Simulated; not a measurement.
# Photoemission of Si(111) with SiF3 on 25 % of the top atoms and H on the rest, part 2 of 3

What would XPS and angle-resolved spectra of Si(111) with SiF3 on 25 % of the top atoms and H on the rest look like?

DFT, PBE, plane-wave PAW, default files, scalar-relativistic.

So far: Starting point; Bands by layer.

### 2. Bands by layer (continued)

The DOS has structure finer than the step of the table below, so its rows give means over 2 eV, whole bins alone (the curve runs from -27.4 to 5.04 eV). Peaks (eV: height): total -5.9: 31.2, -2.3: 27.7, 3.6: 30.0, 4.2: 41.5; Si 3p -2.3: 25.3, -1.7: 24.4, 3.6: 19.0, 4.2: 21.8; Si 3s -10.7: 7.55, -9.5: 9.24, -9.0: 10.5, -6.6: 10.9; F 2p -7.3: 15.3, -5.9: 16.4, -5.3: 14.5, -4.9: 7.87; H 1s -4.1: 2.96, -3.6: 3.02, -2.8: 1.84, 4.7: 2.20.

Table of DOS by E, zero at the valence-band maximum; means over each step; values in states/eV/cell:

| E (eV) | total | Si 3p | Si 3s | F 2p | H 1s | F 2s |
| --- | --- | --- | --- | --- | --- | --- |
| -26 | 1.06 | 0.0387 | 0.124 | 0.0238 | 2.3e-4 | 0.871 |
| -24 | 1.94 | 0.186 | 0 | 0.0221 | 1.4e-4 | 1.72 |
| -22 | 0 | 0 | 0 | 0 | 0 | 0 |
| -20 | 0 | 0 | 0 | 0 | 0 | 0 |
| -18 | 0 | 0 | 0 | 0 | 0 | 0 |
| -16 | 0 | 0 | 0 | 0 | 0 | 0 |
| -14 | 0 | 0 | 0 | 0 | 0 | 0 |
| -12 | 0.794 | 0.107 | 0.665 | 7.4e-4 | 0.0160 | 2.3e-4 |
| -10 | 7.82 | 1.83 | 5.17 | 0.437 | 0.250 | 0.0730 |
| -8 | 8.29 | 2.04 | 3.63 | 2.01 | 0.434 | 0.101 |
| -6 | 13.1 | 4.19 | 3.28 | 4.61 | 0.839 | 0.00340 |
| -4 | 12.0 | 8.37 | 0.995 | 1.17 | 1.34 | 0.00127 |
| -2 | 16.8 | 15.1 | 0.633 | 0.120 | 0.719 | 0.00249 |
| 0 | 2.19 | 2.10 | 0.0175 | 0.00246 | 0.0132 | 1.2e-4 |
| 2 | 11.1 | 6.14 | 2.76 | 0.0374 | 0.340 | 0.0100 |
| 4 | 23.5 | 12.8 | 2.90 | 0.117 | 1.07 | 0.0501 |

This run's widths, added to any smearing of the DOS itself: Gaussian 0.6 eV, Lorentzian 0.1 eV plus 0.03 an eV of depth. The intensity by binding energy, zero at the valence-band maximum; values in % of the maximum within 13 eV:

| binding energy (eV) | 21.2 eV | 60 eV | 600 eV | 1486.7 eV | 9251.7 eV |
| --- | --- | --- | --- | --- | --- |
| -1 | 0.460 | 0.387 | 1.02 | 0.821 | 0.482 |
| 0 | 1.70 | 1.48 | 6.52 | 4.51 | 1.38 |
| 1 | 11.0 | 7.23 | 33.3 | 23.4 | 7.65 |
| 2 | 17.3 | 12.7 | 60.3 | 44.5 | 17.9 |
| 3 | 25.5 | 15.2 | 57.4 | 43.6 | 20.3 |
| 4 | 31.0 | 16.1 | 46.4 | 36.8 | 20.3 |
| 5 | 86.4 | 86.2 | 78.1 | 48.0 | 26.6 |
| 6 | 83.1 | 82.8 | 95.8 | 74.1 | 54.8 |
| 7 | 61.8 | 62.2 | 85.2 | 71.6 | 55.8 |
| 8 | 18.9 | 16.7 | 47.3 | 53.8 | 52.4 |
| 9 | 21.4 | 20.3 | 78.4 | 94.8 | 94.9 |
| 10 | 10.9 | 10.1 | 56.9 | 72.9 | 75.6 |
| 11 | 3.47 | 3.44 | 28.1 | 37.8 | 40.5 |
| 12 | - | 0.984 | 5.88 | 7.66 | 8.02 |
| 13 | - | 0.493 | 2.01 | 2.37 | 2.30 |
| 14 | - | 0.345 | 1.30 | 1.46 | 1.33 |
| 15 | - | 0.270 | 1.04 | 1.12 | 0.958 |
| 16 | - | 0.227 | 0.940 | 0.979 | 0.789 |
| 17 | - | 0.205 | 0.945 | 0.959 | 0.725 |
| 18 | - | 0.200 | 1.04 | 1.04 | 0.738 |
| 19 | - | 0.211 | 1.26 | 1.23 | 0.833 |
| 20 | - | 0.246 | 1.66 | 1.61 | 1.05 |
| 21 | - | 0.328 | 2.46 | 2.37 | 1.49 |
| 22 | - | 0.524 | 4.27 | 4.08 | 2.52 |
| 23 | - | 1.13 | 9.71 | 9.27 | 5.65 |
| 24 | - | 4.71 | 41.8 | 39.8 | 24.1 |
| 25 | - | 14.6 | 130 | 124 | 74.9 |
| 26 | - | 5.38 | 47.0 | 45.1 | 27.7 |
| 27 | - | 1.20 | 10.4 | 9.94 | 6.10 |

Maxima picked by a test of local sharpness, so broad peaks and shoulders can be missing; peaks within 0.45 eV of a curve's cut are left out. Valence peaks, by row:

| photon energy (eV) | binding energy (eV) | height (% of the maximum within 13 eV) | main shell | its share (%) |
| --- | --- | --- | --- | --- |
| 21.2 | 9.186 | 22.18 | F 2p | 60.69 |
| 21.2 | 7.186 | 67.27 | F 2p | 87.36 |
| 21.2 | 5.386 | 100 | F 2p | 88.93 |
| 21.2 | 3.686 | 34.75 | H 1s | 59.11 |
| 60 | 24.89 | 14.76 | F 2s | 91.14 |
| 60 | 9.186 | 21.47 | F 2p | 67.61 |
| 60 | 7.186 | 68.94 | F 2p | 91.91 |
| 60 | 5.386 | 100 | F 2p | 95.89 |
| 60 | 3.486 | 16.71 | Si 3p | 47.21 |
| 600 | 24.89 | 131.5 | F 2s | 97.86 |
| 600 | 9.236 | 82.75 | Si 3s | 70.68 |
| 600 | 7.186 | 87.31 | F 2p | 47.33 |
| 600 | 5.786 | 100 | F 2p | 59.65 |
| 600 | 3.386 | 58.34 | Si 3p | 71.61 |
| 600 | 2.336 | 62.54 | Si 3p | 82.96 |
| 1487 | 24.89 | 125.3 | F 2s | 98.17 |
| 1487 | 9.286 | 100 | Si 3s | 84.74 |
| 1487 | 6.536 | 81.23 | Si 3s | 72.86 |
| 1487 | 3.436 | 46.34 | Si 3p | 57.95 |
| 1487 | 2.386 | 46.58 | Si 3p | 72.23 |
| 9252 | 24.94 | 75.81 | F 2s | 97.84 |
| 9252 | 9.286 | 100 | Si 3s | 94.74 |
| 9252 | 6.536 | 70.86 | Si 3s | 94.29 |
| 9252 | 3.486 | 25.31 | Si 3s | 78.02 |
| 9252 | 2.486 | 20.01 | Si 3s | 66.18 |

The planar mean, electrostatic potential oscillates, so the rows of the table below give means over windows of 1 Å about each position, cut where the curve ends. Its maxima inside the range that stand out by 2 % of the span (Å: eV): 10.4: 2.11, 13.6: 2.15, 16.7: 2.48, 21.7: 5.68. Its minima: 8.8: -11.3, 12.0: -11.2, 15.1: -11.5, 18.2: -0.0841.

From the valence-band maximum. Planar mean, electrostatic potential against z; means over each step:

| z (Å) | planar mean, electrostatic potential (eV) |
| --- | --- |
| 0 | 5.13 |
| 1 | 4.85 |
| 2 | 4.69 |
| 3 | 4.69 |
| 4 | 4.69 |
| 5 | 4.68 |
| 6 | 4.49 |
| 7 | 2.63 |
| 8 | -3.92 |
| 9 | -9.99 |
| 10 | -0.932 |
| 11 | -2.39 |
| 12 | -10.2 |
| 13 | -2.49 |
| 14 | -0.873 |
| 15 | -10.0 |
| 16 | -3.98 |
| 17 | 2.10 |
| 18 | 0.824 |
| 19 | 3.52 |
| 20 | 5.63 |
| 21 | 5.68 |
| 22 | 5.68 |
| 23 | 5.68 |
| 24 | 5.64 |
| 25 | 5.40 |

The intensity has structure finer than the step of the table below, so its rows give means over 1 eV, whole bins alone (the curve runs from -27.4 to 1.44 eV). Peaks (eV: height): F K -7.2: 66.9, -5.4: 99.8; F K, E along x -7.3: 77.3, -5.8: 91.3; F K, E along y -7.3: 77.3, -5.8: 91.3; F K, E along z -5.4: 135; Si K-beta -2.3: 99.9.

Shapes are the site's partial DOS without matrix elements, which overweights lines from ligand s bands. Intensity against emission energy less the core level's binding energy, zero at the valence-band maximum; means over each step; 7 of 9 lines; values in % of the unpolarised maximum:

| emission energy less the core level's binding energy (eV) | F K | F K, E along x | F K, E along y | F K, E along z | Si K-beta | Si K-beta, E along x | Si K-beta, E along y |
| --- | --- | --- | --- | --- | --- | --- | --- |
| -26 | 0.402 | 0.506 | 0.506 | 0.194 | 0.581 | 0.612 | 0.612 |
| -25 | 0.684 | 0.861 | 0.861 | 0.330 | 1.31 | 1.69 | 1.69 |
| -24 | 0.292 | 0.358 | 0.358 | 0.162 | 0.763 | 1.02 | 1.02 |
| -23 | 0.123 | 0.141 | 0.141 | 0.0871 | 0.309 | 0.374 | 0.374 |
| -22 | 0.0987 | 0.108 | 0.108 | 0.0800 | 0.223 | 0.249 | 0.249 |
| -21 | 0.0981 | 0.105 | 0.105 | 0.0845 | 0.210 | 0.223 | 0.223 |
| -20 | 0.106 | 0.112 | 0.112 | 0.0940 | 0.219 | 0.227 | 0.227 |
| -19 | 0.120 | 0.126 | 0.126 | 0.107 | 0.242 | 0.247 | 0.247 |
| -18 | 0.139 | 0.146 | 0.146 | 0.125 | 0.277 | 0.280 | 0.280 |
| -17 | 0.166 | 0.175 | 0.175 | 0.149 | 0.326 | 0.329 | 0.329 |
| -16 | 0.203 | 0.214 | 0.214 | 0.181 | 0.396 | 0.399 | 0.399 |
| -15 | 0.257 | 0.272 | 0.272 | 0.226 | 0.500 | 0.504 | 0.504 |
| -14 | 0.337 | 0.360 | 0.360 | 0.292 | 0.668 | 0.675 | 0.675 |
| -13 | 0.470 | 0.508 | 0.508 | 0.395 | 0.994 | 1.01 | 1.01 |
| -12 | 0.733 | 0.803 | 0.803 | 0.592 | 2.02 | 2.06 | 2.06 |
| -11 | 1.55 | 1.73 | 1.73 | 1.19 | 5.86 | 6.09 | 6.09 |
| -10 | 6.61 | 8.01 | 8.01 | 3.81 | 12.1 | 12.8 | 12.8 |
| -9 | 13.8 | 17.8 | 17.8 | 5.98 | 15.8 | 17.2 | 17.2 |
| -8 | 20.0 | 24.1 | 24.1 | 11.8 | 14.9 | 16.1 | 16.1 |
| -7 | 54.2 | 57.5 | 57.5 | 47.6 | 24.6 | 22.7 | 22.7 |
| -6 | 76.1 | 69.2 | 69.2 | 90.1 | 28.7 | 26.5 | 26.5 |
| -5 | 79.1 | 74.8 | 74.8 | 87.7 | 25.5 | 22.9 | 22.9 |
| -4 | 14.3 | 14.7 | 14.7 | 13.4 | 59.2 | 53.6 | 53.6 |
| -3 | 6.20 | 3.51 | 3.51 | 11.6 | 88.4 | 84.0 | 84.0 |
| -2 | 3.00 | 1.69 | 1.69 | 5.60 | 96.9 | 98.7 | 98.7 |
| -1 | 1.44 | 0.949 | 0.949 | 2.43 | 59.9 | 63.7 | 63.7 |
| 0 | 0.576 | 0.515 | 0.515 | 0.698 | 17.9 | 22.5 | 22.5 |

Shapes are the site's partial DOS without matrix elements, which overweights lines from ligand s bands. Emission peaks, by row:

| line | energy (eV) | height (%) |
| --- | --- | --- |
| F K | -9.186 | 15.65 |
| F K | -7.186 | 67.31 |
| F K | -5.336 | 100 |
| F K, E along x | -9.186 | 20.08 |
| F K, E along x | -7.236 | 77.82 |
| F K, E along x | -5.786 | 91.36 |
| F K, E along x | -5.086 | 83.43 |
| F K, E along y | -9.186 | 20.08 |
| F K, E along y | -7.236 | 77.82 |
| F K, E along y | -5.786 | 91.36 |
| F K, E along y | -5.086 | 83.43 |
| F K, E along z | -9.286 | 6.917 |
| F K, E along z | -5.336 | 135.7 |
| F K, E along z | -3.336 | 13.53 |
| Si K-beta | -9.086 | 16.31 |
| Si K-beta | -6.436 | 32.27 |
| Si K-beta | -2.236 | 100 |
| Si K-beta, E along x | -9.086 | 17.75 |
| Si K-beta, E along x | -6.436 | 28.88 |
| Si K-beta, E along x | -2.186 | 104.3 |
| Si K-beta, E along y | -9.086 | 17.75 |
| Si K-beta, E along y | -6.436 | 28.88 |
| Si K-beta, E along y | -2.186 | 104.3 |
| Si K-beta, E along z | -9.086 | 13.42 |
| Si K-beta, E along z | -6.486 | 39.23 |
| Si K-beta, E along z | -2.736 | 102.8 |
| Si K-beta, E along z | -1.736 | 95.14 |
| Si L2,3 | -9.286 | 100 |
| Si L2,3 | -7.286 | 46.11 |
| Si L2,3 | -6.536 | 76.03 |
| Si L2,3 | -3.486 | 21.96 |
| Si L2,3 | -2.486 | 13.69 |

Broadened DOS, unweighted empty DOS against E, zero at the valence-band maximum; read off at these points:

| E (eV) | broadened DOS, unweighted empty DOS (states/eV/cell) |
| --- | --- |
| -0.96 | 0 |
| -0.76 | 0 |
| -0.56 | 0 |
| -0.36 | 0 |
| -0.26 | 0 |
| -0.06 | 6.2e-5 |
| 0.04 | 3.1e-4 |
| 0.14 | 0.00136 |
| 0.34 | 0.0174 |
| 0.54 | 0.133 |
| 0.74 | 0.610 |
| 0.94 | 1.70 |
| 1.04 | 2.38 |
| 1.24 | 3.51 |
| 1.44 | 4.54 |
| 1.64 | 6.85 |
| 1.84 | 10.3 |
| 2.04 | 12.7 |
| 2.24 | 13.9 |
| 2.44 | 15.2 |
| 2.54 | 16.0 |
| 2.74 | 17.2 |
| 2.94 | 17.8 |
| 3.14 | 18.7 |
| 3.34 | 20.8 |
| 3.54 | 22.4 |
| 3.74 | 22.4 |
| 3.84 | 22.6 |
| 4.04 | 25.2 |
| 4.24 | 28.8 |
| 4.44 | 28.8 |

The spectra weight each projected shell by its atomic cross section (Dirac–Hartree–Slater) and angular factor, for unpolarised light with the analyser at 60° from the beam. Broadening, on top of any smearing of the DOS itself: a Gaussian of 0.6 eV and a Lorentzian of 0.1 eV plus 0.03 times the binding energy (full widths), Fermi edge at 77 K. Each atom is damped by exp[−depth/(λ cos θ)], θ = 0° from the normal, λ from the universal curve. Curves are cut 10 eV under the photon energy, above any shell that the free atom's threshold puts out of reach, or at the lower edge of the window: 11.2 eV at 21.2 eV, 27.4 eV at 60 eV, 27.4 eV at 600 eV, 27.4 eV at 1486.7 eV and 27.4 eV at 9251.7 eV. Dipole terms alone, which is rough above 3 keV; no background, satellites or final-state effects.

How the area divides among the shells (%):

| shell | 21.2 eV | 60 eV | 600 eV | 1486.7 eV | 9251.7 eV |
| --- | --- | --- | --- | --- | --- |
| Si 3s | 4.5 | 5.9 | 29.4 | 46.0 | 70.1 |
| Si 3p | 11.5 | 11.9 | 23.8 | 16.8 | 4.5 |
| F 2s | 0.0 | 7.9 | 28.6 | 29.6 | 24.4 |
| F 2p | 65.4 | 72.9 | 18.1 | 7.5 | 1.0 |
| H 1s | 18.7 | 1.4 | 0.1 | 0.1 | 0.0 |

Cross sections used, in Mb an electron:

| shell | 21.2 eV | 60 eV | 600 eV | 1486.7 eV | 9251.7 eV |
| --- | --- | --- | --- | --- | --- |
| Si 3s | 0.13 | 0.15 | 0.0037 | 5.3e-4 | 4.8e-6 |
| Si 3p | 0.15 | 0.13 | 0.0013 | 8.8e-5 | 1.4e-7 |
| F 2s | - | 0.35 | 0.013 | 0.0014 | 8.0e-6 |
| F 2p | 2.0 | 1.1 | 0.0027 | 1.3e-4 | 1.2e-7 |
| H 1s | 1.9 | 0.092 | 6.2e-5 | 3.0e-6 | 6.0e-9 |

Regions along c: top from 16.3 to 22.5 Å, middle from 10.6 to 14.9 Å, bottom from 3.0 to 9.0 Å. The top region begins above the slab's first layer, so it holds the added atoms alone, and the space between regions isn't listed.

States with weight above 0.08 nearest the zero at Γ of the zone, within the window kept, -7.4 to 5.4 eV (levels that the program groups as degenerate share a row):

| E (eV) | weight, total | weight, top | weight, middle | weight, bottom |
| --- | --- | --- | --- | --- |
| -3.12 | 0.41 | 0.12 | 0.12 | 0.10 |
| -1.13 | 0.97 | 0.12 | 0.41 | 0.18 |
| -0.85 | 2.00 | 0.01 | 1.32 | 0.19 |
| -0.45 | 2.00 | 0.04 | 0.41 | 0.54 |
| 0.00 | 2.00 | 0.03 | 0.95 | 0.44 |
| 1.86 | 0.98 | 0.02 | 0.57 | 0.12 |
| 2.22 | 0.95 | 0.04 | 0.22 | 0.26 |
| 2.60 | 1.00 | 0.04 | 0.56 | 0.17 |
| 3.08 | 1.90 | 0.06 | 1.00 | 0.28 |
| 3.32 | 0.13 | 0.01 | 0.05 | 0.03 |

The largest force component on a free atom is 0.025 eV/Å, so the atoms are at rest for these settings too.

Cost of the run (SCF, states at listed k-points and DOS, PBE, Si25H7F3, 35 atoms, k-mesh 3×3×1, cutoff 420 eV): 5 min of wall time on 4 threads of Arm Neoverse V1, shared host.

(Continued in part 3 of 3.)

[Hosts, paths, dates, database ids (printed as entryN), source tags and the programs' standing remarks are cut or masked in the printed files.]

[Maps of the electrostatic potential energy from the program leave out the sawtooth potential of an applied field or a dipole correction, so their vacuum need not be flat; work functions include it.]
